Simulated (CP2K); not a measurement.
# Inner-shell spectrum of 2-methylthiophene, part 3 of 3

Wanted: line positions and strengths at the C K edge of 2-methylthiophene.

CP2K 2026.2; core excitations of 2-methylthiophene by linear-response TDDFT with core-valence separation.

So far. Step 4 (GW2X correction, C K edge): Against PBEh(45%) in aug-cc-pVDZ, the leading lines move by +6.27 eV (C1, to 290.96), +4.92 eV (C2, to 287.00), +5.67 eV (C3, to 287.50), +5.67 eV (C4, to 287.42) and +5.19 eV (C5, to 287.07). Step 6 (GW2X on another functional, C K edge): The closing ENERGY line (-590.344 Ha) differs from the SCF total energy (-591.978 Ha); it is printed after the GW2X step and isn't used here.

## 7. Another basis, C K edge

Level of this step: core excitations by linear-response TDDFT with core-valence separation, all-electron GAPW, PBEh(45%) (CP2K).

Changed: basis from aug-cc-pVDZ to pc-2.

The input, run.inp:

```
&GLOBAL
  PROJECT mol
  RUN_TYPE ENERGY
  PRINT_LEVEL LOW
  PREFERRED_DIAG_LIBRARY SCALAPACK
&END GLOBAL
&FORCE_EVAL
  &DFT
    BASIS_SET_FILE_NAME EMSL_BASIS_SETS
    POTENTIAL_FILE_NAME POTENTIAL
    AUTO_BASIS RI_XAS MEDIUM
    CHARGE 0
    &MGRID
      CUTOFF 300
      REL_CUTOFF 50
      NGRIDS 5
    &END MGRID
    &QS
      METHOD GAPW
    &END QS
    &POISSON
      PERIODIC NONE
      PSOLVER WAVELET
    &END POISSON
    &SCF
      SCF_GUESS ATOMIC
      EPS_SCF 1.0E-07
      MAX_SCF 60
    &END SCF
    &XC
      &XC_FUNCTIONAL
        &HYB_GGA_XC_PBEH
          _BETA 0.45
        &END HYB_GGA_XC_PBEH
      &END XC_FUNCTIONAL
      &HF
        FRACTION 0.45
        &MEMORY
          MAX_MEMORY 6000
        &END MEMORY
      &END HF
    &END XC
    &XAS_TDP
      &DONOR_STATES
        DEFINE_EXCITED BY_INDEX
        ATOM_LIST 1 2 3 4 5
        STATE_TYPES 1s 1s 1s 1s 1s
        N_SEARCH 10
        LOCALIZE
      &END DONOR_STATES
      TAMM_DANCOFF T
      N_EXCITED 30
      GRID C 150 200
      &KERNEL
        RI_REGION 3
        &XC_FUNCTIONAL
          &HYB_GGA_XC_PBEH
            _BETA 0.45
          &END HYB_GGA_XC_PBEH
        &END XC_FUNCTIONAL
        &EXACT_EXCHANGE
          FRACTION 0.45
        &END EXACT_EXCHANGE
      &END KERNEL
    &END XAS_TDP
    &LOCALIZE
    &END LOCALIZE
  &END DFT
  &SUBSYS
    &CELL
      ABC 14 14 14
      PERIODIC NONE
    &END CELL
    &TOPOLOGY
      &CENTER_COORDINATES
      &END CENTER_COORDINATES
    &END TOPOLOGY
    &COORD
      C    -2.005800    0.200098    0.014956
      C    -0.507679    0.177105    0.026890
      C     0.331128   -0.898666   -0.172248
      C     1.714260   -0.565529   -0.089240
      C     1.918208    0.767884    0.175222
      S     0.423295    1.608692    0.319657
      H    -2.421871    0.530116    0.977994
      H    -2.402630    0.870725   -0.761154
      H    -2.387634   -0.808979   -0.187048
      H    -0.042778   -1.901585   -0.373746
      H     2.524273   -1.280194   -0.220215
      H     2.857229    1.300334    0.288933
    &END COORD
    &KIND C
      BASIS_SET pc-2
      POTENTIAL ALL
    &END KIND
    &KIND S
      BASIS_SET pc-2
      POTENTIAL ALL
    &END KIND
    &KIND H
      BASIS_SET pc-2
      POTENTIAL ALL
    &END KIND
  &END SUBSYS
&END FORCE_EVAL
```

Command:

```bash
OMP_NUM_THREADS=2 cp2k.psmp -i run.inp -o run.out
```

Numbers of over 12 decimals in the logs are rounded to 6 here.

Log:

```text
 [... SCF ...]
 Total energy:                                              -592.089726
 [...]
  # Start of calculations for donor state of type 1s for atom   3 of kind C
    The following localized MO(s) have been associated with the donor state(s)
    based on the overlap with the components of a minimal STO basis:
                                             Spin   MO index     overlap(sum)
                                                1          6          0.99879
[...]
Mulliken population analysis retricted to the associated MO(s) yields:
                                                  Spin  MO index     charge
                                                     1         2      1.000
    Calculations done:
    First singlet XAS excitation energy (eV):                281.785152
  !===========================================================================!
  !     End of TDDFPT driven X-rays absorption spectroscopy calculations      !
  !===========================================================================!
 ENERGY| Total FORCE_EVAL ( QS ) energy [hartree]           -592.089726
```

It took 2.1 min on 2 threads of Arm Neoverse V2, shared host; peak memory 3.7 GiB; 3.8 min of CPU time.

Against PBEh(45%) in aug-cc-pVDZ, the leading lines move by -0.06 eV (C1, to 284.63), -0.29 eV (C2, to 281.79), -0.31 eV (C3, to 281.52), -0.32 eV (C4, to 281.43) and -0.31 eV (C5, to 281.57); the strength of C1's goes from 0.0206 to 0.0283. The next line of C1 over the strength cut lies 0.63 eV higher, against 0.48.

| atom | energy (eV) | states | strength, one atom |
| --- | --- | --- | --- |
| C1 (bonded to C and 3 H) | 283.37 | 1 | 0.0024 |
|  | 284.03 | 1 | 0.0068 |
|  | 284.63 | 1 | 0.0283 |
|  | 285.26 | 1 | 0.0348 |
| C2 (bonded to 2 C and S) | 281.79 | 1 | 0.0547 |
|  | 284.15 | 1 | 0.0355 |
|  | 285.70 | 1 | 0.0016 |
|  | 285.75 | 1 | 0.0018 |
| C3 (bonded to 2 C and H) | 281.52 | 1 | 0.0450 |
|  | 283.64 | 1 | 0.0120 |
|  | 284.18 | 1 | 0.0161 |
|  | 284.65 | 1 | 0.0043 |
| C4 (bonded to 2 C and H) | 281.43 | 1 | 0.0483 |
|  | 283.89 | 1 | 0.0105 |
|  | 284.29 | 1 | 0.0164 |
|  | 284.73 | 1 | 0.0059 |
| C5 (bonded to C, S and H) | 281.57 | 1 | 0.0511 |
|  | 283.94 | 1 | 0.0312 |
|  | 284.89 | 1 | 0.0197 |
|  | 285.97 | 1 | 0.0044 |

## 8. Full TDDFT, C K edge

Changed: the Tamm–Dancoff approximation dropped. The orbitals of the earlier run with this functional and basis are copied in, so most of the SCF is skipped.

The input, run.inp:

```
&GLOBAL
  PROJECT mol
  RUN_TYPE ENERGY
  PRINT_LEVEL LOW
  PREFERRED_DIAG_LIBRARY SCALAPACK
&END GLOBAL
&FORCE_EVAL
  &DFT
    BASIS_SET_FILE_NAME EMSL_BASIS_SETS
    POTENTIAL_FILE_NAME POTENTIAL
    AUTO_BASIS RI_XAS MEDIUM
    CHARGE 0
    &MGRID
      CUTOFF 300
      REL_CUTOFF 50
      NGRIDS 5
    &END MGRID
    &QS
      METHOD GAPW
    &END QS
    &POISSON
      PERIODIC NONE
      PSOLVER WAVELET
    &END POISSON
    &SCF
      SCF_GUESS RESTART
      EPS_SCF 1.0E-07
      MAX_SCF 60
    &END SCF
    &XC
      &XC_FUNCTIONAL
        &HYB_GGA_XC_PBEH
          _BETA 0.45
        &END HYB_GGA_XC_PBEH
      &END XC_FUNCTIONAL
      &HF
        FRACTION 0.45
        &MEMORY
          MAX_MEMORY 6000
        &END MEMORY
      &END HF
    &END XC
    &XAS_TDP
      &DONOR_STATES
        DEFINE_EXCITED BY_INDEX
        ATOM_LIST 1 2 3 4 5
        STATE_TYPES 1s 1s 1s 1s 1s
        N_SEARCH 10
        LOCALIZE
      &END DONOR_STATES
      TAMM_DANCOFF F
      N_EXCITED 30
      GRID C 150 200
      &KERNEL
        RI_REGION 3
        &XC_FUNCTIONAL
          &HYB_GGA_XC_PBEH
            _BETA 0.45
          &END HYB_GGA_XC_PBEH
        &END XC_FUNCTIONAL
        &EXACT_EXCHANGE
          FRACTION 0.45
        &END EXACT_EXCHANGE
      &END KERNEL
    &END XAS_TDP
    &LOCALIZE
    &END LOCALIZE
  &END DFT
  &SUBSYS
    &CELL
      ABC 14 14 14
      PERIODIC NONE
    &END CELL
    &TOPOLOGY
      &CENTER_COORDINATES
      &END CENTER_COORDINATES
    &END TOPOLOGY
    &COORD
      C    -2.005800    0.200098    0.014956
      C    -0.507679    0.177105    0.026890
      C     0.331128   -0.898666   -0.172248
      C     1.714260   -0.565529   -0.089240
      C     1.918208    0.767884    0.175222
      S     0.423295    1.608692    0.319657
      H    -2.421871    0.530116    0.977994
      H    -2.402630    0.870725   -0.761154
      H    -2.387634   -0.808979   -0.187048
      H    -0.042778   -1.901585   -0.373746
      H     2.524273   -1.280194   -0.220215
      H     2.857229    1.300334    0.288933
    &END COORD
    &KIND C
      BASIS_SET aug-cc-pVDZ
      POTENTIAL ALL
    &END KIND
    &KIND S
      BASIS_SET aug-cc-pVDZ
      POTENTIAL ALL
    &END KIND
    &KIND H
      BASIS_SET aug-cc-pVDZ
      POTENTIAL ALL
    &END KIND
  &END SUBSYS
&END FORCE_EVAL
```

Log:

```text
 [... SCF ...]
 Total energy:                                              -592.027573
 [...]
  # Start of calculations for donor state of type 1s for atom   3 of kind C
    The following localized MO(s) have been associated with the donor state(s)
    based on the overlap with the components of a minimal STO basis:
                                             Spin   MO index     overlap(sum)
                                                1          6          0.97666
[...]
Mulliken population analysis retricted to the associated MO(s) yields:
                                                  Spin  MO index     charge
                                                     1         2      0.981
    Calculations done:
    First singlet XAS excitation energy (eV):                282.080514
  !===========================================================================!
  !     End of TDDFPT driven X-rays absorption spectroscopy calculations      !
  !===========================================================================!
 ENERGY| Total FORCE_EVAL ( QS ) energy [hartree]           -592.027573
```

Wall time 42 s (2 threads); peak memory 2.3 GiB; 72 s of CPU time.

Against PBEh(45%) in aug-cc-pVDZ, the leading lines stay where they were.

## 9. Another input, C K edge

In this try the input is made faulty on purpose, to show what that does.

The input, run.inp:

```
&GLOBAL
  PROJECT mol
  RUN_TYPE ENERGY
  PRINT_LEVEL LOW
  PREFERRED_DIAG_LIBRARY SCALAPACK
&END GLOBAL
&FORCE_EVAL
  &DFT
    BASIS_SET_FILE_NAME EMSL_BASIS_SETS
    POTENTIAL_FILE_NAME POTENTIAL
    AUTO_BASIS RI_XAS MEDIUM
    CHARGE 0
    &MGRID
      CUTOFF 300
      REL_CUTOFF 50
      NGRIDS 5
    &END MGRID
    &QS
      METHOD GAPW
    &END QS
    &POISSON
      PERIODIC NONE
      PSOLVER WAVELET
    &END POISSON
    &SCF
      SCF_GUESS RESTART
      EPS_SCF 1.0E-07
      MAX_SCF 60
    &END SCF
    &XC
      &XC_FUNCTIONAL
        &HYB_GGA_XC_PBEH
          _BETA 0.45
        &END HYB_GGA_XC_PBEH
      &END XC_FUNCTIONAL
      &HF
        FRACTION 0.45
        &MEMORY
          MAX_MEMORY 6000
        &END MEMORY
      &END HF
    &END XC
    &XAS_TDP
      &DONOR_STATES
        DEFINE_EXCITED BY_INDEX
        ATOM_LIST 1 2 3 4 5
        STATE_TYPES 1s 1s 1s 1s 1s
        N_SEARCH 10
        LOCALIZE
      &END DONOR_STATES
      TAMM_DANCOFF T
      N_EXCITED 30
      GRID C 150 200
      &KERNEL
        RI_REGION 3
        &XC_FUNCTIONAL
          &HYB_GGA_XC_PBEH
            _BETA 0.45
          &END HYB_GGA_XC_PBEH
        &END XC_FUNCTIONAL
      &END KERNEL
    &END XAS_TDP
    &LOCALIZE
    &END LOCALIZE
  &END DFT
  &SUBSYS
    &CELL
      ABC 14 14 14
      PERIODIC NONE
    &END CELL
    &TOPOLOGY
      &CENTER_COORDINATES
      &END CENTER_COORDINATES
    &END TOPOLOGY
    &COORD
      C    -2.005800    0.200098    0.014956
      C    -0.507679    0.177105    0.026890
      C     0.331128   -0.898666   -0.172248
      C     1.714260   -0.565529   -0.089240
      C     1.918208    0.767884    0.175222
      S     0.423295    1.608692    0.319657
      H    -2.421871    0.530116    0.977994
      H    -2.402630    0.870725   -0.761154
      H    -2.387634   -0.808979   -0.187048
      H    -0.042778   -1.901585   -0.373746
      H     2.524273   -1.280194   -0.220215
      H     2.857229    1.300334    0.288933
    &END COORD
    &KIND C
      BASIS_SET aug-cc-pVDZ
      POTENTIAL ALL
    &END KIND
    &KIND S
      BASIS_SET aug-cc-pVDZ
      POTENTIAL ALL
    &END KIND
    &KIND H
      BASIS_SET aug-cc-pVDZ
      POTENTIAL ALL
    &END KIND
  &END SUBSYS
&END FORCE_EVAL
```

Log:

```text
 [... SCF ...]
 Total energy:                                              -592.027573
 [...]
  # Start of calculations for donor state of type 1s for atom   3 of kind C
    The following localized MO(s) have been associated with the donor state(s)
    based on the overlap with the components of a minimal STO basis:
                                             Spin   MO index     overlap(sum)
                                                1          6          0.97666
[...]
Mulliken population analysis retricted to the associated MO(s) yields:
                                                  Spin  MO index     charge
                                                     1         2      0.981
    Calculations done:
    First singlet XAS excitation energy (eV):                287.235310
  !===========================================================================!
  !     End of TDDFPT driven X-rays absorption spectroscopy calculations      !
  !===========================================================================!
 ENERGY| Total FORCE_EVAL ( QS ) energy [hartree]           -592.027573
```

Run time: 42 s. Hardware: 2 threads; peak memory 2.3 GiB.

The input has a fault: exact exchange is left out of the kernel though the ground state has it. Against PBEh(45%) in aug-cc-pVDZ, the leading lines move by +5.23 eV (C2, to 287.31), +4.39 eV (C3, to 286.22), +4.57 eV (C4, to 286.32) and +5.11 eV (C5, to 286.99); the strength of C2's goes from 0.0523 to 0.0151, so the two may not be the same state. For C1 the rule picks another line of the list in the two runs, so no shift is given. The next line of C2 over the strength cut lies 1.55 eV higher, against 2.42.

Exact exchange in the kernel carries most of the electron–hole attraction. Without it the lines fall back towards bare orbital-energy differences, higher up and mixed.

| atom | energy (eV) | states | strength, one atom |
| --- | --- | --- | --- |
| C1 (bonded to C and 3 H) | 290.46 | 1 | 0.0038 |
|  | 290.58 | 1 | 0.0023 |
|  | 290.72 | 1 | 0.0028 |
|  | 291.11 | 1 | 0.0027 |
| C2 (bonded to 2 C and S) | 287.31 | 1 | 0.0151 |
|  | 288.86 | 1 | 0.0031 |
|  | 289.02 | 1 | 0.0061 |
|  | 291.16 | 1 | 0.0024 |
| C3 (bonded to 2 C and H) | 286.22 | 1 | 0.0033 |
|  | 288.07 | 1 | 0.0064 |
|  | 288.42 | 1 | 0.0046 |
|  | 288.81 | 1 | 0.0052 |
| C4 (bonded to 2 C and H) | 286.32 | 1 | 0.0042 |
|  | 287.33 | 1 | 0.0021 |
|  | 288.20 | 1 | 0.0107 |
|  | 290.04 | 2 | 0.0058 |
| C5 (bonded to C, S and H) | 286.99 | 1 | 0.0134 |
|  | 287.90 | 1 | 0.0023 |
|  | 288.64 | 1 | 0.0043 |
|  | 288.69 | 1 | 0.0017 |

## 10. The C K edge level by level

| level | exact exchange (%) | C1 (eV) | C2 (eV) | C3 (eV) | C4 (eV) | C5 (eV) |
| --- | --- | --- | --- | --- | --- | --- |
| PBE0 | 25 | 278.09* | 276.51 | 276.01 | 276.03 | 276.26 |
| PBEh(45%) | 45 | 284.69* | 282.08 | 281.83 | 281.75 | 281.88 |
| PBE0 + GW2X | 25 | 291.54* | 288.65 | 288.93 | 288.93 | 288.66 |
| PBEh(45%) + GW2X | 45 | 290.96* | 287.00 | 287.50 | 287.42 | 287.07 |

Leading lines; a star marks one with a weaker line over the strength cut below it.

## 11. Outcome

| Quantity | Value |
| --- | --- |
| C 1s ionisation energy, PBEh(45%) + GW2X | C1 292.38, C2 291.83, C3 291.61, C4 291.71 and C5 291.80 eV |
| C K edge, leading lines, PBEh(45%) + GW2X | C1 290.96 eV, C2 287.00 eV, C3 287.50 eV, C4 287.42 eV and C5 287.07 eV |

What this shows: At PBEh(45%) + GW2X the leading lines run from C2 (bonded to 2 C and S) to C1 (bonded to C and 3 H) over 3.96 eV. Lines are vertical, at one geometry, with no vibrational structure. GW2X ionisation energies and lines can be off by 1 to 2 eV either way, and a good line position may hide errors that cancel. These values hold no scalar relativity, about 0.1 eV for C 1s. Rydberg lines, and the discretised continuum above threshold, depend on the basis and the box.

[Banner, clock and machine lines of the logs are left out without a mark of their own.]

[Logs are printed without paths, hosts, clocks, repeated set-up lines and the standing remarks that a program may print on its own settings, such as how far it seeks lower states.]

[Hosts, paths, dates, database ids (printed as entryN), source tags and the programs' standing remarks are cut or masked in the printed files.]
